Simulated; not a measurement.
# From PBE to G0W0: WS2/WS2/WS2 (multilayer of trigonal-prismatic sheets), part 2 of 3

How far does one-shot GW move the PBE gap of WS2/WS2/WS2 (multilayer of trigonal-prismatic sheets)?

PBE, then G0W0 on it, plane waves, PAW. Known limits of the many-body steps: not at the basis limit; coarse mesh for a sheet; no spin-orbit coupling.

So far: Set-up; Relaxation.

## 3. Bands along the symmetry lines

Levels along a band path, at the cheap level, show where the edges lie and whether the meshes to come will hold them.

This step: DFT, PBE, plane waves, PAW.

The cell differs from the one that the last finished run ended in (c 58.000 → 53.800 Å).

Contents of input.yaml:

```yaml
crystal:
  lattice:
    - [3.1558784816, 0.0, 0.0]
    - [-1.5779392408, 2.7330709363, 0.0]
    - [0.0, 0.0, 53.8]
  atoms:
    - { symbol: W, position: [0.3333333333, 0.6666666667, 0.3870100169] }
    - { symbol: S, position: [0.6666666667, 0.3333333333, 0.4162776184] }
    - { symbol: S, position: [0.6666666667, 0.3333333333, 0.3577055322] }
    - { symbol: W, position: [0.6666666667, 0.3333333333, 0.5] }
    - { symbol: S, position: [0.3333333333, 0.6666666667, 0.5292536339] }
    - { symbol: S, position: [0.3333333333, 0.6666666667, 0.4707463661] }
    - { symbol: W, position: [0.3333333333, 0.6666666667, 0.6129899831] }
    - { symbol: S, position: [0.6666666667, 0.3333333333, 0.6422944678] }
    - { symbol: S, position: [0.6666666667, 0.3333333333, 0.5837223816] }
  periodic: [true, true, false]
kpoints:
  mp_grid: { grid: [9, 9, 1] }
  band_path:
    path:
      - [0, 0, 0]
      - [0.5, 0, 0]
      - [0.3333333333333, 0.3333333333333, 0]
      - [0, 0, 0]
    npoints: 10
hamiltonian:
  xc: pbe
scf:
  occupations: { method: fermi_dirac, width: 0.02 }
  n_extra_bands: 7
output:
  eigenvalues: true
  forces: true
  stress: true
  write_density: true
  write_potential: true
  elf: true
  volumetric_format: npy
```

Started as:

```
dft run input.yaml --threads 3 --pin off --max-ram 92160MiB --backend cuda --events-out ev --progress --plain --runs-dir out --devices 1 --max-vram 13GiB
```

Numbers of over 12 decimals in the logs are rounded to 6 here.

Log:

```text
[...]
GPUs: using 1 of 1 available (devices: 1).
[...]
GPU FFT provider: cuFFT
GPU libraries: cuBLAS 13.8.2, cuFFT 12.4.0, cuSOLVER 12.3.4
Crystal: 9 atoms, lattice volume = 464.038 Å³
Basis set: ecut = 420 eV, 8963 PW (Γ), exchange–correlation on 48×48×720 points (8 copies of the dense FFT grid, shifted against one another)
Bands: 46, of which v1, the nominal top of the filled ones, is band 39 counted from 1 (38 counted from 0)
Symmetry: 12 space group operations
[...]
k-points: 12 of 81 (time reversal used)
[...]
GPU buffer pool allocated for 207360 grid points (all kernels)
[...]
SCF iter   1: F=—  HF=-36574.124337 eV  |F-HF|=—  |Δ(HF+E_count)|=         —  Δρ=3.18e-3  dr2=6.32e-2  ethr=1.77e-3  ⟨swp⟩=11.8  Hψ=3576  notcnv=0
[...]
SCF iter  10: F=-36574.142632 eV  HF=-36574.142632 eV  |F-HF|=1.50e-9  |Δ(HF+E_count)|=   1.86e-8  Δρ=4.99e-7  dr2=9.98e-10  ethr=1.28e-10  ⟨swp⟩=13.7  Hψ=5613  notcnv=0
SCF 1 converged in 10 iterations: F = -36574.142632 eV  dr2 = 9.98e-10
[...]
NSCF: frozen V_eff on 31 k-points
SCF converged after 10 iterations
Free energy (F): -36574.142632 eV
[...]
Internal energy: -36574.142632 eV  (E = F + TS)
E sigma→0 (E₀):  -36574.142632 eV
Fermi energy:    -4.540969 eV
[...]
--- Forces (eV/Å), atoms counted from 1 ---
  atom   1  W      0.00000000     0.00000000    -0.08953241
  atom   2  S      0.00000000    -0.00000000    -0.01769765
  atom   3  S      0.00000000    -0.00000000    -0.11991536
  atom   4  W      0.00000000    -0.00000000    -0.00000000
  atom   5  S      0.00000000     0.00000000     0.00059999
  atom   6  S      0.00000000     0.00000000    -0.00059999
  atom   7  W      0.00000000     0.00000000     0.08953241
  atom   8  S     -0.00000000    -0.00000000     0.11991536
  atom   9  S      0.00000000    -0.00000000     0.01769765
  max |Σ_I F_I| component: 2.66e-17 eV/Å
--- 2D stress c σ (N/m, compression-positive) ---
        6.851221       0.000000       0.000000
       -0.000000       6.851221       0.000000
        0.000000       0.000000       0.000000
  P = ½ c Tr σ = 6.8512 N/m
--- Band table (eV; the first three rows and the last of 12) ---
  k-point 0: bands = [... 35 lower, -7.0385, -6.1024, -5.5019, -5.1342, -2.7775, -2.7775, -2.7694, -2.7694, ... 3 higher]
  k-point 1: bands = [... 35 lower, -6.7116, -6.1270, -5.7085, -5.5020, -3.0880, -3.0233, -2.9262, -2.9016, ... 3 higher]
  k-point 2: bands = [... 35 lower, -6.9598, -6.4745, -6.3953, -6.3848, -3.6291, -3.3657, -3.1824, -3.0792, ... 3 higher]
  k-point 11: bands = [... 35 lower, -8.0294, -5.7930, -5.7036, -5.6224, -3.7699, -3.7565, -3.7564, -2.9130, ... 3 higher]
```

It took 12 s on 1 × NVIDIA H100 80GB HBM3 (shared by 6 runs) with 3 threads of AMD EPYC 7R13 (Zen 3), shared host; peak memory 1.1 GiB; 22 s of CPU time.

The column dr2 measures how far the density is from self-consistency, as an energy; F and HF (Harris–Foulkes) agree once it is small.

Numbers from this step:

| Quantity | Value |
| --- | --- |
| filled bands | 39 |
| gap | 1.134 eV |
| valence top at | Γ |
| conduction bottom at | k = (0.167, 0.167, 0.000) |
| least direct gap | 1.852 eV |
| cell height | 53.80 Å |
| thickness between outer atoms | 15.31 Å |
| ionisation potential (top face) | 5.134 eV |
| electron affinity (top face) | 4.000 eV |

The gap is indirect, with the least direct gap 0.72 eV higher.

The electronic bands at the labelled points (eV, zero at the top of the highest nominally filled band):

```
  point  band 36  band 37  band 38  band 39  band 40  band 41  band 42  band 43
      Γ    -1.90    -0.97    -0.37     0.00     2.36     2.36     2.36     2.36
halfway    -1.95    -1.53    -1.45    -1.42     1.51     1.79     1.92     2.02
      M    -1.70    -1.61    -1.52    -1.46     2.39     2.41     2.42     2.70
halfway    -2.59    -1.11    -0.99    -0.91     2.03     2.08     2.11     2.79
      K    -2.90    -0.66    -0.57    -0.49     1.36     1.38     1.38     2.22
halfway    -1.85    -1.46    -1.44    -1.43     1.13     1.44     1.77     2.17
      Γ    -1.90    -0.97    -0.37     0.00     2.36     2.36     2.36     2.36
```

Electrostatic potential energy in the ca plane at fractional y = 0.333, with atoms of S and W within 0.2 Å of it. With pseudopotentials it is smooth inside the atoms' cores, unlike the true potential.

Ten even steps from '0' (-47 eV) to '9' (0 eV), each cell a mean:
```
99999999999999999974467877764479999998752136
99999999999999999831116888611138999998610003
99999999999999999722205888502227999998500002
99999999999999999841026888620138999998610004
99999999999999999975567777765579999988753247
99999999999999999999887656788999999877887788
99999999999999999999987545789999999877888888
99999999999999999998887656788899999887887778
```
Columns run along c (16.0 Å, from fractional 0.22 to 0.52 of the cell; values clipped at the 3rd and 97th percentile), rows up along a (3.2 Å). Atoms in or near the plane, at fractional coordinates: S at (0.42, 0.67), S at (0.36, 0.67), W at (0.50, 0.67).

ELF in the ca plane at fractional y = 0.333, with atoms of S and W within 0.2 Å of it. It is the smooth field of the valence electrons, not physical close to the nuclei.

Values, 5 rows by 16 columns, each cell a mean:
```
0.00 0.00 0.00 0.00 0.03 0.40 0.84 0.74 0.41 0.50 0.75 0.64 0.13 0.40 0.44 0.44
0.00 0.00 0.00 0.00 0.06 0.60 0.90 0.29 0.45 0.52 0.31 0.82 0.05 0.19 0.49 0.49
0.00 0.00 0.00 0.00 0.03 0.40 0.84 0.72 0.41 0.50 0.73 0.64 0.14 0.40 0.45 0.45
0.00 0.00 0.00 0.00 0.00 0.05 0.28 0.43 0.26 0.27 0.43 0.17 0.45 0.71 0.37 0.37
0.00 0.00 0.00 0.00 0.00 0.04 0.26 0.41 0.25 0.25 0.42 0.15 0.46 0.73 0.37 0.37
```
Columns run along c (16.0 Å, from fractional 0.22 to 0.52 of the cell), rows up along a (3.2 Å). Atoms in or near the plane, at fractional coordinates: S at (0.42, 0.67), S at (0.36, 0.67), W at (0.50, 0.67).

## 4. The quasiparticle correction

Now the one-shot GW correction: screening in the RPA, then the self-energy of the levels asked for.

This step: G0W0 on PBE, plane waves, PAW.

input.yaml, the sections that differ from step 3:

```yaml
kpoints:
  mp_grid: { grid: [9, 9, 1] }
scf:
  occupations: { method: fixed }
  convergence: { dr2_threshold: 1.0e-10 }
gw:
  n_empty_bands: 617
  ecut_chi: 70.0
  qp_bands: [v3, c3]
  qp_kpoints: band_edges
  screening: { model: contour_deformation }
# crystal, hamiltonian: as in step 3
# output: removed
```

Log:

```text
GPUs: using 1 of 1 available (devices: 1).
[...]
GPU FFT provider: cuFFT
GPU libraries: cuBLAS 13.8.2, cuFFT 12.4.0, cuSOLVER 12.3.4
Crystal: 9 atoms, lattice volume = 464.038 Å³
Basis set: ecut = 420 eV, 8963 PW (Γ)
Bands: 48, of which v1, the nominal top of the filled ones, is band 39 counted from 1 (38 counted from 0)
Symmetry: 12 space group operations
[...]
k-points: 12 of 81 (time reversal used)
[...]
GPU buffer pool allocated for 207360 grid points (all kernels)
[...]
SCF iter   1: F=—  HF=-36574.124463 eV  |F-HF|=—  |Δ(HF+E_count)|=         —  Δρ=3.19e-3  dr2=6.32e-2  ethr=1.77e-3  ⟨swp⟩=7.2  Hψ=3128  notcnv=0  defer=71
[...]
SCF iter  12: F=-36574.142713 eV  HF=-36574.142713 eV  |F-HF|=7.49e-10  |Δ(HF+E_count)|=  3.27e-10  Δρ=6.01e-8  dr2=1.75e-11  ethr=1.00e-12  ⟨swp⟩=18.4  Hψ=3342  notcnv=0
SCF 1 converged in 12 iterations: F = -36574.142713 eV  dr2 = 1.75e-11
[...]
the band table was solved once the SCF had ended and its energy, with any forces and stress, was formed, with the checks that follow a solve (3101 applications of the Hamiltonian). They found nothing against the state; the energy, forces and stress were not computed again (output.eigenvalues in the input reference)
[...]
WARN: eigensolver did not converge (k=1): 2 band(s) unlocked after 6 eigensolves, warm-restarted (20 sweeps on the last) at ethr=1.23e-11 eV (storage-precision floor; scheduled 1.00e-12 eV) (lowest unlocked band 659, counted from 0; max residual 1.62e-2 eV among the unlocked bands, 1.62e-2 eV over every band; other slots of this pass that fall short are told together in one closing line; warning suppressed until the next SCF loop or pass starts)
WARN: eigensolver did not converge in 2 slots of this pass, the one above among them; of largest residual over every band (k=1): 2 band(s) unlocked (lowest unlocked band 659, counted from 0; max residual 1.62e-2 eV among the unlocked bands, 1.62e-2 eV over every band); of lowest unlocked band (k=1): band 659
G₀W₀ screening: q 1/12
[... further progress lines ...]
[...]
SCF converged after 12 iterations
Free energy (F): -36574.142713 eV
[...]
Internal energy: -36574.142713 eV  (E = F + TS)
E sigma→0 (E₀):  -36574.142713 eV
Fermi energy:    -5.134113 eV
[...]
--- Band table (eV; the first three rows and the last of 12) ---
  k-point 0: bands = [... 35 lower, -7.0384, -6.1022, -5.5018, -5.1341, -2.7774, -2.7774, -2.7693, -2.7693, ... 5 higher]
  k-point 1: bands = [... 35 lower, -6.7115, -6.1268, -5.7084, -5.5019, -3.0879, -3.0232, -2.9260, -2.9014, ... 5 higher]
  k-point 2: bands = [... 35 lower, -6.9597, -6.4744, -6.3952, -6.3846, -3.6290, -3.3655, -3.1822, -3.0791, ... 5 higher]
  k-point 11: bands = [... 35 lower, -8.0292, -5.7929, -5.7035, -5.6222, -3.7698, -3.7564, -3.7563, -2.9129, ... 5 higher]
--- G₀W₀: contour deformation, 7 samples at zero and on the imaginary axis and 2 off it, 81 q-points, 617 empty bands' worth ---
  eigenvalues of the whole cell's RPA ε∞ on this k-mesh (on a slab, of 1 + 4πα/V) = 1.2823, 5.3810, 5.3810; static W/v taken at q = 0 is 0.326765
  band pass: the eigensolver left bands unlocked in 2 slots; of largest residual, k=1: 1 band unlocked, the lowest band 660 (counted from 1), max residual 1.62e-2 eV over all its bands; `*` marks the rows of those k-points, and any row can be off: every row's sums read bands of every k-point
  gw.qp_kpoints: band_edges: 9 of 12 stored k-points solved, in 1 pass; an edge of the gap read off the rows below is read off those points alone
    valence top: of the k-points left out ik 8 came nearest to being solved in a further pass, in band 39 (counted from 1, as in the quasiparticle table): it holds the edge there only if its correction is more favourable than any solved in that band by at least 1.060 eV; those differ by 0.108 eV
    conduction bottom: of the k-points left out ik 3 came nearest to being solved in a further pass, in band 40 (counted from 1, as in the quasiparticle table): it holds the edge there only if its correction is more favourable than any solved in that band by at least 0.560 eV; those differ by 0.171 eV
    ik  band        ε_KS         Σx   Σc(E_QP)       V_xc       Z   E_QP_lin       E_QP  E_QP is
     0    37     -6.1022   -18.2738     1.1104   -17.0196  0.7473    -6.2464    -6.2460  root
     0    38     -5.5018   -18.8974     0.9773   -17.8381  0.7519    -5.5838    -5.5837  root
     0    39     -5.1341   -19.3180     0.7082   -18.5979  0.7543    -5.1460    -5.1460  root
     0    40     -2.7774   -13.7733    -3.9624   -18.3702  0.7537    -2.1348    -2.1429  root
     0    41     -2.7774   -13.7733    -3.9624   -18.3702  0.7537    -2.1348    -2.1429  root
     0    42     -2.7693   -13.7988    -3.8974   -18.3351  0.7490    -2.1215    -2.1304  root
     1    37     -6.1268   -18.5752     1.1471   -17.2989  0.7470    -6.2564    -6.2561  root *
     1    38     -5.7084   -19.0505     1.0876   -17.8791  0.7504    -5.7924    -5.7922  root *
     1    39     -5.5019   -19.2437     0.8852   -18.3250  0.7529    -5.5354    -5.5353  root *
     1    40     -3.0879   -13.5424    -3.7227   -17.8182  0.7477    -2.5282    -2.5348  root *
     1    41     -3.0232   -13.4751    -3.7436   -17.7886  0.7462    -2.4460    -2.4532  root *
     1    42     -2.9260   -13.6486    -3.8808   -18.1338  0.7496    -2.3135    -2.3216  root *
     2    37     -6.4744   -18.9707     1.3111   -17.5482  0.7438    -6.5860    -6.5858  root
     2    38     -6.3952   -19.0636     1.3043   -17.6486  0.7436    -6.5060    -6.5057  root
     2    39     -6.3846   -19.0644     1.2775   -17.6908  0.7461    -6.4809    -6.4807  root
     2    40     -3.6290   -13.2114    -3.6355   -17.3358  0.7573    -3.1358    -3.1400  root
     2    41     -3.3655   -13.3101    -3.7047   -17.5390  0.7523    -2.8358    -2.8413  root
     2    42     -3.1822   -14.3766    -3.7478   -18.7002  0.7474    -2.5995    -2.6065  root
     5    37     -6.2968   -19.0631     1.2525   -17.7011  0.7448    -6.4066    -6.4064  root
     5    38     -6.1532   -19.2002     1.2412   -17.8642  0.7461    -6.2481    -6.2479  root
     5    39     -6.1153   -19.1953     1.1547   -17.9712  0.7486    -6.1849    -6.1848  root
     5    40     -3.6572   -13.2580    -3.5246   -17.2781  0.7571    -3.1574    -3.1617  root
     5    41     -3.4304   -13.3773    -3.6161   -17.5290  0.7528    -2.8894    -2.8949  root
     5    42     -3.1744   -13.6753    -3.7657   -18.0079  0.7508    -2.6009    -2.6076  root
     6    37     -6.6626   -19.3829     1.4620   -17.8207  0.7432    -6.7630    -6.7628  root
     6    38     -6.6199   -19.4174     1.4318   -17.8754  0.7410    -6.7303    -6.7300  root
     6    39     -6.6012   -19.4426     1.4150   -17.9289  0.7430    -6.7000    -6.6998  root
     6    40     -3.8979   -13.3211    -3.5271   -17.3224  0.7604    -3.4200    -3.4236  root
     6    41     -3.6090   -13.5353    -3.6374   -17.6967  0.7549    -3.0800    -3.0851  root
     6    42     -3.3023   -14.0072    -3.8223   -18.3893  0.7511    -2.7362    -2.7425  root
     7    37     -6.5618   -18.8511     1.5029   -17.2051  0.7487    -6.7053    -6.7049  root *
     7    38     -6.4954   -18.9953     1.4480   -17.4057  0.7461    -6.6373    -6.6370  root *
     7    39     -6.4538   -19.1161     1.4105   -17.5856  0.7481    -6.5741    -6.5739  root *
     7    40     -3.4100   -14.1574    -3.8505   -18.5246  0.7540    -2.8882    -2.8933  root *
     7    41     -3.1793   -14.3834    -3.9164   -18.8520  0.7482    -2.6204    -2.6270  root *
     7    42     -2.9230   -15.0614    -4.0487   -19.6904  0.7434    -2.3345    -2.3428  root *
     9    37     -6.4877   -19.2560     1.3002   -17.8668  0.7463    -6.5767    -6.5766  root
     9    38     -6.4607   -19.2986     1.2993   -17.8996  0.7435    -6.5606    -6.5604  root
     9    39     -6.4553   -19.3122     1.3122   -17.9090  0.7454    -6.5464    -6.5462  root
     9    40     -3.7554   -13.4910    -3.5563   -17.5111  0.7606    -3.2880    -3.2916  root
     9    41     -3.4415   -13.6026    -3.6567   -17.7631  0.7553    -2.9328    -2.9377  root
     9    42     -3.0414   -13.9462    -3.8010   -18.2818  0.7499    -2.5004    -2.5068  root
    10    37     -6.1704   -18.5927     0.9687   -17.5240  0.7520    -6.2705    -6.2703  root
    10    38     -6.0777   -18.7897     0.9318   -17.7642  0.7499    -6.1716    -6.1714  root
    10    39     -6.0060   -18.9625     0.9052   -17.9894  0.7522    -6.0740    -6.0739  root
    10    40     -3.3604   -15.5154    -3.7310   -19.7899  0.7498    -2.8113    -2.8169  root
    10    41     -3.2725   -15.6496    -3.7561   -19.9725  0.7462    -2.6992    -2.7058  root
    10    42     -3.2022   -15.8692    -3.8005   -20.2417  0.7466    -2.6235    -2.6303  root
    11    37     -5.7929   -18.5937     0.6409   -17.8794  0.7552    -5.8663    -5.8662  root
    11    38     -5.7035   -18.7706     0.6012   -18.1036  0.7528    -5.7693    -5.7692  root
    11    39     -5.6222   -18.9714     0.5744   -18.3608  0.7547    -5.6585    -5.6584  root
    11    40     -3.7698   -15.8590    -3.5171   -19.9233  0.7570    -3.2179    -3.2227  root
    11    41     -3.7564   -15.8553    -3.5057   -19.9285  0.7529    -3.1835    -3.1890  root
    11    42     -3.7563   -15.8586    -3.5058   -19.9319  0.7529    -3.1833    -3.1888  root
```

The job ended after 2.9 min (1 × NVIDIA H100 80GB HBM3 (shared by 6 runs) with 3 threads; peak memory 3.4 GiB).

This step gave:

```
bands summed                                 : 656
plane waves in the screening matrix          : 601
q-points in the mesh                         : 81
G0W0 gap on the mesh                         : 1.722 eV
k of the valence top                         : 0, 0, 0
k of the conduction bottom                   : 0.1111, 0.2222, 0
starting gap on the mesh                     : 1.236 eV
Z at the valence top                         : 0.7543
Z at the conduction bottom                   : 0.7604
least direct G0W0 gap on the computed points : 2.436 eV
```

The gap on the mesh goes from 1.24 eV to 1.72 eV, a correction of +0.49 eV. Between the two edge states, bare exchange in place of the xc potential would open the gap by 4.72 eV, and correlation takes back 4.24 eV. The start differs from the 1.13 eV found before because this mesh misses an edge.

Limits: finite bands, cutoff and mesh; coarse mesh for a sheet; no spin-orbit coupling. v1 is the top filled band, c1 the lowest empty one. The levels before and after the correction (eV, zero at the valence-band top of each column):

```
           conduction bottom  valence top
Kohn-Sham               1.24         0.00
     G0W0               1.72         0.00
```

```
                        level  occupation  energy (eV)
Kohn-Sham                Γ v3           2       -0.968
Kohn-Sham                Γ v2           2       -0.368
Kohn-Sham                Γ v1           2        0.000
Kohn-Sham             Γ c1-c2           0        2.357
Kohn-Sham                Γ c3           0        2.365
Kohn-Sham  (0.111 0.222 0) v3           2       -1.529
Kohn-Sham  (0.111 0.222 0) v2           2       -1.486
Kohn-Sham  (0.111 0.222 0) v1           2       -1.467
Kohn-Sham  (0.111 0.222 0) c1           0        1.236
Kohn-Sham  (0.111 0.222 0) c2           0        1.525
Kohn-Sham  (0.111 0.222 0) c3           0        1.832
     G0W0                Γ v3           2       -1.100
     G0W0                Γ v2           2       -0.438
     G0W0                Γ v1           2        0.000
     G0W0             Γ c1-c2           0        3.003
     G0W0                Γ c3           0        3.016
     G0W0  (0.111 0.222 0) v3           2       -1.617
     G0W0  (0.111 0.222 0) v2           2       -1.584
     G0W0  (0.111 0.222 0) v1           2       -1.554
     G0W0  (0.111 0.222 0) c1           0        1.722
     G0W0  (0.111 0.222 0) c2           0        2.061
     G0W0  (0.111 0.222 0) c3           0        2.403
```

The parts of the quasiparticle energy at the two band edges (eV; QP = start + Σx + Σc − Vxc):

```
 run               edge  start      Σx     Σc     Vxc     Z     QP
G0W0        valence top  -5.13  -19.32   0.71  -18.60  0.75  -5.15
G0W0  conduction bottom  -3.90  -13.32  -3.53  -17.32  0.76  -3.42
```

The mesh misses an edge: the PBE gap is 1.24 eV on it and 1.13 eV over path and its own mesh together. Taking the shift of +0.49 eV as rigid gives 1.62 eV for the zone.

(Part 2 of 3 ends here.)

[Paths, hosts, dates, memory and timing lines, banners, echoed tables and standing remarks are left out of the program output.]

[Logs are printed without paths, hosts, clocks, repeated set-up lines and the standing remarks that a program may print on its own settings, such as how far it seeks lower states.]

[Runs of the session that timed out or met a known fault of the program may be left out.]

[Cells called generated may have been cut or substituted from an entry of the Crystallography Open Database or the Materials Project.]

[Hosts, paths, dates, database ids (printed as entryN), source tags and the programs' standing remarks are cut or masked in the printed files.]
